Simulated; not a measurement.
# Lattice dynamics of TlCl (model cell, started as layered BN type), part 3 of 3

How does TlCl (model cell, started as layered BN type) vibrate, and is this structure a minimum?

DFT PBEsol, scalar-relativistic, plane waves, PAW; PAW set soft_1.

So far. Step 6 (Relaxing to small forces for the phonons, k-mesh 9×9×6): The forces vanish by symmetry and the pressure is 0.000 GPa, within the tolerances set. The cell now holds 39.03 Å³/atom. Step 7 (Zone-centre response): Before it was imposed, the acoustic sum rule was missed by 9.4e-5 eV/Å² and the charge sum rule by 0.0053 e. Small misses are needed for a sound result but don't prove that mesh and cutoff are converged. The relaxed cell has a = 5.349, c = 6.300 Å (conventional setting).

The structure was built from a prototype and need not be the compound's stable phase.

### Step 8. The dispersion

Stability and thermal properties need the whole zone. Linear response on a 3×3×2 q mesh gives force constants as far as a supercell of that size would, and the tensors from the zone-centre run are typed in so that the long-range dipole term is interpolated apart.

Contents of input.yaml:

```yaml
crystal:
  lattice:
    - [5.349471983, 0.0, 0.0]
    - [-2.6747359915, 4.6327786341, 0.0]
    - [0.0, 0.0, 6.2997996171]
  atoms:
    - { symbol: Tl, position: [0.3333333333, 0.6666666667, 0.25] }
    - { symbol: Tl, position: [0.6666666667, 0.3333333333, 0.75] }
    - { symbol: Cl, position: [0.6666666667, 0.3333333333, 0.25] }
    - { symbol: Cl, position: [0.3333333333, 0.6666666667, 0.75] }
kpoints:
  mp_grid: { grid: [9, 9, 6] }
hamiltonian:
  xc: pbesol
  pseudopotentials: { kind: paw, paw: { folder: soft_1 }, xc_functional: pbe }
scf:
  occupations: { method: fixed }
output:
  eigenvalues: true
phonons:
  method: dfpt
  qmesh: [3, 3, 2]
  temperatures: { t_max: 1000, t_step: 50 }
  qpath:
    path:
      - [[0.0, 0.0, 0.0], [0.5, 0.0, 0.0], [0.33333333, 0.33333333, 0.0], [0.0, 0.0, 0.0], [0.0, 0.0, 0.5], [0.5, 0.0, 0.5], [0.33333333, 0.33333333, 0.5], [0.0, 0.0, 0.5]]
      - [[0.5, 0.0, 0.5], [0.5, 0.0, 0.0]]
      - [[0.33333333, 0.33333333, 0.5], [0.33333333, 0.33333333, 0.0]]
    npoints: 10
  non_analytic_term:
    high_frequency_dielectric_tensor: [[3.3181, 0.0, 0.0], [0.0, 3.3181, 0.0], [0.0, 0.0, 3.9962]]
    born_effective_charges:
      - { species: Tl, tensor: [[1.475, 0.0, 0.0], [0.0, 1.475, 0.0], [0.0, 0.0, 1.9695]] }
      - { species: Tl, tensor: [[1.475, 0.0, 0.0], [0.0, 1.475, 0.0], [0.0, 0.0, 1.9695]] }
      - { species: Cl, tensor: [[-1.475, 0.0, 0.0], [0.0, -1.475, 0.0], [0.0, 0.0, -1.9695]] }
      - { species: Cl, tensor: [[-1.475, 0.0, 0.0], [0.0, -1.475, 0.0], [0.0, 0.0, -1.9695]] }
    source: "zone-centre run at this cell"
```

The run is started by

```sh
dft run input.yaml --threads 4 --pin off --max-ram 10240MiB --backend cpu --events-out ev --progress --plain --runs-dir out
```

Numbers of over 12 decimals in the logs are rounded to 6 here.

What it wrote:

```text
Warning: phonons: the dynamical matrix that this run interpolates holds no multipole term above the dipole-dipole one, and a site of this crystal is no centre of inversion, so its interpolated transverse optical and acoustic branches and sound speeds can stay off near Gamma, and the density of states and the thermodynamics with them. What a run solves at a wave vector of phonons.qpoints, Gamma apart, where the deck admits one, is free of this, and under fd what a larger phonons.supercell samples
[...]
Crystal: 4 atoms, lattice volume = 156.127 Å³
Basis set: ecut = 420 eV, 3039 PW (Γ), exchange–correlation on 72×72×96 points (8 copies of the dense FFT grid, shifted against one another)
Bands: 24, of which v1, the nominal top of the filled ones, is band 20 counted from 1 (19 counted from 0)
Symmetry: 24 space group operations
k-points: 48 of 486
[...]
SCF iter   1: F=—  HF=-24721.758604 eV  |F-HF|=—  |Δ(HF+E_count)|=         —  Δρ=3.62e-2  dr2=3.76e0  ethr=3.10e-3  ⟨swp⟩=5.0  Hψ=4806  notcnv=0  defer=80
[...]
SCF iter  11: F=-24720.460605 eV  HF=-24720.460605 eV  |F-HF|=3.27e-11  |Δ(HF+E_count)|=  3.27e-10  Δρ=3.04e-8  dr2=1.43e-12  ethr=1.00e-12  ⟨swp⟩=10.2  Hψ=7404  notcnv=0
SCF 1 converged in 11 iterations: F = -24720.460605 eV  dr2 = 1.43e-12
[...]
DFPT response loops at q = (0, 0, 0) (fractional): preconditioner auto → none (the input reference at scf.mixing.eps_inf says where Resta's filter doesn't serve); β = 0.50; Broyden in place of MSR1
[...]
SCF converged after 11 iterations
Free energy (F): -24720.460605 eV
[...]
Internal energy: -24720.460605 eV  (E = F + TS)
E sigma→0 (E₀):  -24720.460605 eV
Fermi energy:    2.326664 eV
[...]
--- Band table (eV; the first three rows and the last of 48) ---
  k-point 0: bands = [... 16 lower, 0.0967, 0.4665, 0.5502, 0.5502, 6.8492, 6.8492, 7.2580, 7.2580]
  k-point 1: bands = [... 16 lower, 0.1322, 0.5263, 0.5263, 0.7821, 6.8037, 6.8037, 7.1595, 7.1595]
  k-point 2: bands = [... 16 lower, 0.4554, 0.4554, 0.9280, 1.3441, 6.7443, 6.7443, 6.7523, 6.9515]
  k-point 47: bands = [... 16 lower, 0.7433, 0.7433, 2.3267, 2.3267, 5.5273, 5.5273, 7.0653, 7.0653]
--- Phonons (Γ-DFPT): 4 representative perturbations + reference (Σ response iterations 12) ---
  ASR residual: 7.421e-5 → 0.000e0 eV/Å²; symmetrization residual: 1.650e-5 eV/Å²
  ASR residual per site (eV/Å²): 2.94e-5 2.94e-5 7.42e-5 7.42e-5
[...]
--- Phonons (arbitrary-q DFPT): 6 irreducible q on the 3×3×2 mesh ---
  q = [0.0000, 0.0000, 0.0000] (star 1, of the zone-centre solve; hermiticity 2.49e-5, symmetrization 1.39e-11): -0.00 -0.00 0.00 21.24 21.24 33.07 59.62 76.69 94.76 94.76 104.30 104.30
  q = [0.0000, 0.0000, -0.5000] (star 1, 4 solved perturbations in 296 linear systems a pass and spin channel, the states on 100 of 486 k-point pairs; hermiticity 1.51e-5, symmetrization 1.99e-10): 16.71 16.71 16.71 16.71 52.73 52.73 101.65 101.65 101.65 101.65 141.12 141.12
  q = [0.0000, 0.3333, 0.0000] (star 6, 6 solved perturbations on 180 of 486 k-point pairs; hermiticity 1.56e-5, symmetrization 2.23e-8): 3.51 16.92 21.72 30.22 43.68 51.37 65.72 76.24 80.79 90.80 114.38 142.70
[...]
sum rule: each row above includes the acoustic sum rule's correction from the zone centre's row sums; it moved no ω² by more than (0.75 cm⁻¹)²
  mesh force constants: q→R imaginary residual 0.00e0; ASR residual 7.421e-5 → 0.000e0 eV/Å²; symmetrization residual 6.661e-16 eV/Å²
  interpolated dispersion: 94 rows × 12 modes
  density of states and harmonic sums: on the 15×15×10 q-mesh, interpolated from the force constants of a 3×3×2 supercell (with the dipole–dipole term of supplied tensors)
  largest difference from the sums on the solved wave vectors: F 2.37e-2 eV, S 3.27e-5 and C_V 5.96e-6 eV/K
  zero-point energy: 0.051364 eV/cell   skipped modes (ω ≤ 0): 21, of them read as no rigid motion or as one in doubt: 18 (9.600e-2 modes/cell left out, lowest -6.35 cm⁻¹)   left out of the sums: 8.11e-3 of the cell's modes: C_V's classical limit lies that fraction below 3 k_B per atom; for a crystal, a wire or a layer, F and S can be off by more, and a phonons.interpolated_qmesh denser along its periods is the remedy for the sampling
```

Run time: 4.5 min. Hardware: 4 threads of Arm Neoverse V2, shared host; peak memory 1.8 GiB; 18 min of CPU time.

Numbers from this step:

```
sum-rule residual before enforcement                    : 7.42e-5 eV/Å²
lowest frequency on the path                            : -6.350 cm⁻¹
highest frequency on the path or at a solved wavevector : 161.7 cm⁻¹
lowest mode on the q mesh (acoustic modes at Γ apart)   : 3.51 cm⁻¹
```

Frequencies (cm⁻¹) solved at each irreducible wavevector; negative means imaginary. Frequencies by wavevector, by row:

| q in reciprocal lattice units | star | mode 1 | mode 2 | mode 3 | mode 4 | mode 10 | mode 11 | mode 12 |
| --- | --- | --- | --- | --- | --- | --- | --- | --- |
| 0 0 0 | 1 | 0 | 0 | 0 | 21.2 | 94.8 | 104.3 | 104.3 |
| 0 0 -0.5 | 1 | 16.7 | 16.7 | 16.7 | 16.7 | 101.7 | 141.1 | 141.1 |
| 0 0.3333 0 | 6 | 3.5 | 16.9 | 21.7 | 30.2 | 90.8 | 114.4 | 142.7 |
| 0 0.3333 -0.5 | 6 | 18.2 | 18.2 | 35.1 | 35.1 | 107.9 | 147.3 | 147.3 |
| 0.3333 0.3333 0 | 2 | 12.2 | 24.8 | 24.8 | 28.8 | 75.1 | 131.2 | 131.2 |
| 0.3333 0.3333 -0.5 | 2 | 25.8 | 25.8 | 34.8 | 34.8 | 111.1 | 148.4 | 148.4 |

Interpolated from a 3×3×2 q mesh, with the LO-TO term (at Γ the limit along the path; where Γ stands inside the path, tables give the limit on arrival). The phonon branches at the labelled points (cm⁻¹):

| point | branch 1 | branch 2 | branch 3 | branch 4 | branch 9 | branch 10 | branch 11 | branch 12 |
| --- | --- | --- | --- | --- | --- | --- | --- | --- |
| Γ | 0 | 0 | 0 | 21 | 95 | 95 | 104 | 157 |
| halfway | -6 | 13 | 16 | 32 | 85 | 98 | 109 | 148 |
| M | 11 | 21 | 28 | 31 | 76 | 81 | 119 | 137 |
| halfway | 11 | 22 | 27 | 30 | 74 | 79 | 124 | 136 |
| K | 12 | 25 | 25 | 29 | 72 | 75 | 131 | 131 |
| halfway | -5 | 15 | 20 | 31 | 83 | 95 | 112 | 145 |
| Γ | 0 | 0 | 0 | 21 | 95 | 95 | 104 | 157 |
| halfway | 10 | 10 | 20 | 20 | 97 | 104 | 104 | 159 |
| A | 17 | 17 | 17 | 17 | 102 | 102 | 141 | 141 |
| halfway | 16 | 16 | 32 | 32 | 106 | 106 | 146 | 146 |
| L | 22 | 22 | 36 | 36 | 109 | 109 | 148 | 148 |
| halfway | 24 | 24 | 36 | 36 | 110 | 110 | 148 | 148 |
| H | 26 | 26 | 35 | 35 | 111 | 111 | 148 | 148 |
| halfway | 17 | 17 | 34 | 34 | 107 | 107 | 146 | 146 |
| A | 17 | 17 | 17 | 17 | 102 | 102 | 141 | 141 |
| jump to L | 22 | 22 | 36 | 36 | 109 | 109 | 148 | 148 |
| halfway | 15 | 29 | 33 | 36 | 92 | 100 | 130 | 141 |
| M | 11 | 21 | 28 | 31 | 76 | 81 | 119 | 137 |
| jump to H | 26 | 26 | 35 | 35 | 111 | 111 | 148 | 148 |
| halfway | 19 | 28 | 34 | 34 | 98 | 98 | 137 | 137 |
| K | 12 | 25 | 25 | 29 | 72 | 75 | 131 | 131 |

The phonon density of states has structure finer than the step of the table below, so its rows give means over 5 cm⁻¹, whole bins alone (the curve runs from -7 to 161 cm⁻¹). Peaks (cm⁻¹: height): 17.0: 0.178, 35.0: 0.237, 53.0: 0.123, 81.0: 0.139, 103.0: 0.113, 147.0: 0.111.

Tetrahedra on a 15×15×10 mesh, mean over bins of 2 cm-1. Interpolated from a 3×3×2 q mesh. The phonon density of states by wavenumber; means over each step:

| wavenumber (cm⁻¹) | phonon density of states (1/cm⁻¹/cell) |
| --- | --- |
| 0 | 0.0113 |
| 5 | 0.0206 |
| 10 | 0.0597 |
| 15 | 0.116 |
| 20 | 0.136 |
| 25 | 0.129 |
| 30 | 0.125 |
| 35 | 0.185 |
| 40 | 0.0543 |
| 45 | 0.0373 |
| 50 | 0.0794 |
| 55 | 0.120 |
| 60 | 0.0950 |
| 65 | 0.0376 |
| 70 | 0.0459 |
| 75 | 0.0942 |
| 80 | 0.130 |
| 85 | 0.109 |
| 90 | 0.0856 |
| 95 | 0.0870 |
| 100 | 0.0926 |
| 105 | 0.105 |
| 110 | 0.0620 |
| 115 | 0.0186 |
| 120 | 0.0284 |
| 125 | 0.0295 |
| 130 | 0.0256 |
| 135 | 0.0387 |
| 140 | 0.0630 |
| 145 | 0.0837 |
| 150 | 0.0662 |
| 155 | 0.0164 |

The partial phonon density of states has structure finer than the step of the table below, so its rows give means over 10 cm⁻¹, whole bins alone (the curve runs from -16.3 to 176 cm⁻¹). Peaks (cm⁻¹: height): Cl 17.6: 0.0284, 81.7: 0.100, 105.9: 0.103, 147.1: 0.0889; Tl 35.7: 0.174, 55.1: 0.114.

Phonopy on the run's constants, 13x13x9 mesh, Gaussian sigma 2.0 cm-1. Interpolated from a 3×3×2 q mesh. The partial phonon density of states by wavenumber; means over each step; values in 1/cm⁻¹/cell:

| wavenumber (cm⁻¹) | Cl | Tl |
| --- | --- | --- |
| -10 | 5.8e-4 | 0.00281 |
| 0 | 0.00211 | 0.00997 |
| 10 | 0.0119 | 0.0503 |
| 20 | 0.0261 | 0.106 |
| 30 | 0.0179 | 0.121 |
| 40 | 0.00397 | 0.0798 |
| 50 | 0.00408 | 0.0753 |
| 60 | 0.00562 | 0.0840 |
| 70 | 0.0389 | 0.0159 |
| 80 | 0.0914 | 0.0236 |
| 90 | 0.0770 | 0.0134 |
| 100 | 0.0832 | 0.00914 |
| 110 | 0.0623 | 0.00238 |
| 120 | 0.0266 | 3.9e-4 |
| 130 | 0.0269 | 3.0e-4 |
| 140 | 0.0582 | 0.00202 |
| 150 | 0.0588 | 0.00319 |
| 160 | 0.00445 | 5.7e-4 |
| 170 | 5.4e-6 | 9.0e-7 |

Symmetry leaves 6 wavevectors to solve. The lowest mode among them, the acoustic zeros apart, lies at q = (0, 0.333, 0) and is real, 3.5 cm⁻¹. Between them the interpolated path dips to 6i cm⁻¹.

### Step 9. Another isotope, element Cl, natural mass 35.45 amu

An isotope changes the mass and not the force constants, so no new electronic calculation is needed; the shifts show which modes move this element.

The same force constants with the mass of Cl changed from 35.450 to 36.966 u (phonopy, no LO-TO term). Both lists are sorted by frequency; levels can cross, so a row need not hold one and the same mode. Modes under 3 cm⁻¹ are left out. Isotope shifts, by row, the first 40 of 45 rows:

| q | rank | natural mass (cm⁻¹) | changed mass (cm⁻¹) |
| --- | --- | --- | --- |
| 0 0 0 | 4 | 21.24 | 21.16 |
| 0 0 0 | 5 | 21.24 | 21.16 |
| 0 0 0 | 6 | 33.07 | 32.82 |
| 0 0 0 | 7 | 59.62 | 58.83 |
| 0 0 0 | 8 | 76.69 | 75.34 |
| 0 0 0 | 9 | 94.76 | 93.13 |
| 0 0 0 | 10 | 94.76 | 93.13 |
| 0 0 0 | 11 | 104.3 | 102.5 |
| 0 0 0 | 12 | 104.3 | 102.5 |
| 0 0 -0.5 | 1 | 16.71 | 16.66 |
| 0 0 -0.5 | 2 | 16.71 | 16.66 |
| 0 0 -0.5 | 3 | 16.71 | 16.66 |
| 0 0 -0.5 | 4 | 16.71 | 16.66 |
| 0 0 -0.5 | 5 | 52.73 | 52.7 |
| 0 0 -0.5 | 6 | 52.73 | 52.7 |
| 0 0 -0.5 | 7 | 101.7 | 99.86 |
| 0 0 -0.5 | 8 | 101.7 | 99.86 |
| 0 0 -0.5 | 9 | 101.7 | 99.86 |
| 0 0 -0.5 | 10 | 101.7 | 99.86 |
| 0 0 -0.5 | 11 | 141.1 | 138.3 |
| 0 0 -0.5 | 12 | 141.1 | 138.3 |
| 0 0.3333 0 | 1 | 3.51 | 3.49 |
| 0 0.3333 0 | 2 | 16.92 | 16.87 |
| 0 0.3333 0 | 3 | 21.72 | 21.6 |
| 0 0.3333 0 | 4 | 30.22 | 30.07 |
| 0 0.3333 0 | 5 | 43.68 | 43.6 |
| 0 0.3333 0 | 6 | 51.37 | 51.35 |
| 0 0.3333 0 | 7 | 65.72 | 64.68 |
| 0 0.3333 0 | 8 | 76.24 | 74.89 |
| 0 0.3333 0 | 9 | 80.79 | 79.55 |
| 0 0.3333 0 | 10 | 90.8 | 89.28 |
| 0 0.3333 0 | 11 | 114.4 | 112.1 |
| 0 0.3333 0 | 12 | 142.7 | 140 |
| 0 0.3333 -0.5 | 1 | 18.23 | 18.15 |
| 0 0.3333 -0.5 | 2 | 18.23 | 18.15 |
| 0 0.3333 -0.5 | 3 | 35.06 | 35.05 |
| 0 0.3333 -0.5 | 4 | 35.06 | 35.05 |
| 0 0.3333 -0.5 | 5 | 57.63 | 57.57 |
| 0 0.3333 -0.5 | 6 | 57.63 | 57.57 |
| 0 0.3333 -0.5 | 7 | 88.05 | 86.59 |

A mode of this element alone would shift by -2.07 %. The highest zone-centre frequency without the field goes from 104.3 to 102.5 cm⁻¹ (-1.8 %). The product of the frequency ratios over all optical modes at Γ is 0.890; the product rule, (m/m′)^(3k/2) (M′/M)^(3/2) with k = 2 such atoms and M the mass of the cell, gives 0.890.

### Step 10. Another isotope, element Tl, natural mass 204.38 amu

The same for Tl, from 204.38 to 202.97 u.

The same force constants with the mass of Tl changed from 204.380 to 202.972 u (phonopy, no LO-TO term). Both lists are sorted by frequency; levels can cross, so a row need not hold one and the same mode. Modes under 3 cm⁻¹ are left out. Isotope shifts, by row, the first 40 of 45 rows:

| q | rank | natural mass (cm⁻¹) | changed mass (cm⁻¹) |
| --- | --- | --- | --- |
| 0 0 0 | 4 | 21.24 | 21.3 |
| 0 0 0 | 5 | 21.24 | 21.3 |
| 0 0 0 | 6 | 33.07 | 33.15 |
| 0 0 0 | 7 | 59.62 | 59.69 |
| 0 0 0 | 8 | 76.69 | 76.73 |
| 0 0 0 | 9 | 94.76 | 94.81 |
| 0 0 0 | 10 | 94.76 | 94.81 |
| 0 0 0 | 11 | 104.3 | 104.4 |
| 0 0 0 | 12 | 104.3 | 104.4 |
| 0 0 -0.5 | 1 | 16.71 | 16.76 |
| 0 0 -0.5 | 2 | 16.71 | 16.76 |
| 0 0 -0.5 | 3 | 16.71 | 16.76 |
| 0 0 -0.5 | 4 | 16.71 | 16.76 |
| 0 0 -0.5 | 5 | 52.73 | 52.91 |
| 0 0 -0.5 | 6 | 52.73 | 52.91 |
| 0 0 -0.5 | 7 | 101.7 | 101.7 |
| 0 0 -0.5 | 8 | 101.7 | 101.7 |
| 0 0 -0.5 | 9 | 101.7 | 101.7 |
| 0 0 -0.5 | 10 | 101.7 | 101.7 |
| 0 0 -0.5 | 11 | 141.1 | 141.1 |
| 0 0 -0.5 | 12 | 141.1 | 141.1 |
| 0 0.3333 0 | 1 | 3.51 | 3.52 |
| 0 0.3333 0 | 2 | 16.92 | 16.97 |
| 0 0.3333 0 | 3 | 21.72 | 21.77 |
| 0 0.3333 0 | 4 | 30.22 | 30.3 |
| 0 0.3333 0 | 5 | 43.68 | 43.82 |
| 0 0.3333 0 | 6 | 51.37 | 51.55 |
| 0 0.3333 0 | 7 | 65.72 | 65.77 |
| 0 0.3333 0 | 8 | 76.24 | 76.28 |
| 0 0.3333 0 | 9 | 80.79 | 80.86 |
| 0 0.3333 0 | 10 | 90.8 | 90.86 |
| 0 0.3333 0 | 11 | 114.4 | 114.4 |
| 0 0.3333 0 | 12 | 142.7 | 142.7 |
| 0 0.3333 -0.5 | 1 | 18.23 | 18.28 |
| 0 0.3333 -0.5 | 2 | 18.23 | 18.28 |
| 0 0.3333 -0.5 | 3 | 35.06 | 35.18 |
| 0 0.3333 -0.5 | 4 | 35.06 | 35.18 |
| 0 0.3333 -0.5 | 5 | 57.63 | 57.82 |
| 0 0.3333 -0.5 | 6 | 57.63 | 57.82 |
| 0 0.3333 -0.5 | 7 | 88.05 | 88.11 |

A mode of this element alone would shift by +0.35 %. The highest zone-centre frequency without the field goes from 104.3 to 104.4 cm⁻¹ (+0.1 %). The product of the frequency ratios over all optical modes at Γ is 1.012; the product rule, (m/m′)^(3k/2) (M′/M)^(3/2) with k = 2 such atoms and M the mass of the cell, gives 1.012.

### Step 11. Summary of results

```
space group after relaxation (within 0.01 Å)            : P6_3/mmc
volume per atom                                         : 39.0 Å³
gap on the k-mesh                                       : 3.16 eV
highest optical mode at the zone centre (no LO-TO term) : 104 cm⁻¹
top of the zone-centre spectrum with the field          : 162 cm⁻¹
lowest optical zone-centre mode                         : 21.2 cm⁻¹
mean high-frequency dielectric constant                 : 3.54
mean static dielectric constant                         : 10.9
largest Born charge (third of the trace)                : 1.64 e
lowest mode on the q mesh (acoustic modes at Γ apart)   : 3.5 cm⁻¹
highest frequency on the path or at a solved wavevector : 162 cm⁻¹
imaginary modes on the 3×3×2 q mesh                     : none
```

In words: No mode is imaginary at the 6 irreducible wavevectors solved, but between them the interpolated path dips to 6.4i cm⁻¹, so stability is not settled. Without the field, the optical modes at Γ span 21 to 104 cm⁻¹. The highest mode in this list at Γ, 104.3 cm⁻¹, is mostly motion of Cl (85 % of the kinetic energy). With the macroscopic field of the longitudinal modes the top of the zone-centre spectrum lies at 162 cm⁻¹, against 104 cm⁻¹ without it. Lattice motion raises the mean dielectric constant from 3.544 to 10.91. The strongest infrared line is at 104 cm⁻¹. Averaged over orientations, the strongest Raman line at 532 nm and 300 K is at 95 cm⁻¹. The program warns that the interpolation holds no quadrupole term, so branches close to Γ can be off in this crystal. Spin-orbit coupling is left out, which can matter for the heavy elements here. The PAW files were made for PBE and serve the other functionals too. The starting cell was built on a prototype and not taken from a measurement, so the phase need not exist. These are harmonic frequencies at zero temperature: anharmonic shifts, linewidths and thermal expansion are left out.

[Logs are printed without paths, hosts, clocks, repeated set-up lines and the standing remarks that a program may print on its own settings, such as how far it seeks lower states.]

[Hosts, paths, dates, database ids (printed as entryN), source tags and the programs' standing remarks are cut or masked in the printed files.]
